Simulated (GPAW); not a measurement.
# Calculated records

```xyz
3
Lattice="3.353 0.000 0.000 -1.677 2.904 0.000 0.000 0.000 20.353" Properties=species:S:1:pos:R:3 subject="Screening of a field by 1T-NiS2 monolayer" method="GPAW, PAW setups; slab in vacuum (and 2 further levels or steps)" program="GPAW 26.7.0" settings_of_one_run="mode pw, cutoff 400 eV, PBE, k mesh (9, 9), fermi-dirac smearing, smearing width 0.05 eV, nbands 160, dipole on, probe 6.8 Å, vac 9 Å" cost="9 runs, 12 min in all on 1 thread of Arm Neoverse V2, shared host (the runs of this entry)" notes="This run has no spin polarisation, although Ni can carry a moment. The runs had no spin polarisation, so a magnetic state, which thin layers of d-metal atoms can have, wasn’t tested. The layer’s cell and atoms come from the relaxation; spin-orbit coupling and temperature are left out." work_function_upper_and_lower_face_fermi_level_placed_in_the_gap_by_the_smearing="5.553 and 5.561 eV" ionisation_energy_from_the_upper_face_highest_filled_level_on_the_mesh="5.83 eV" electron_affinity_from_the_upper_face_lowest_empty_kohn_sham_level_on_the_mesh="5.21 eV" dipole_along_the_normal="4.0e-4 e Å" induced_dipole_per_field="0.241 e Å per V/Å" out_of_plane_polarisability_per_area_alpha_eps_0_a="4.47 Å"
S     1.677    0.968    9.000
Ni    0.000    0.000   10.176
S     0.000    1.936   11.353
```

[Logs are printed without paths, hosts, clocks, repeated set-up lines and the standing remarks that a program may print on its own settings, such as how far it seeks lower states.]

[Hosts, paths, dates, database ids (printed as entryN), source tags and the programs' standing remarks are cut or masked in the printed files.]
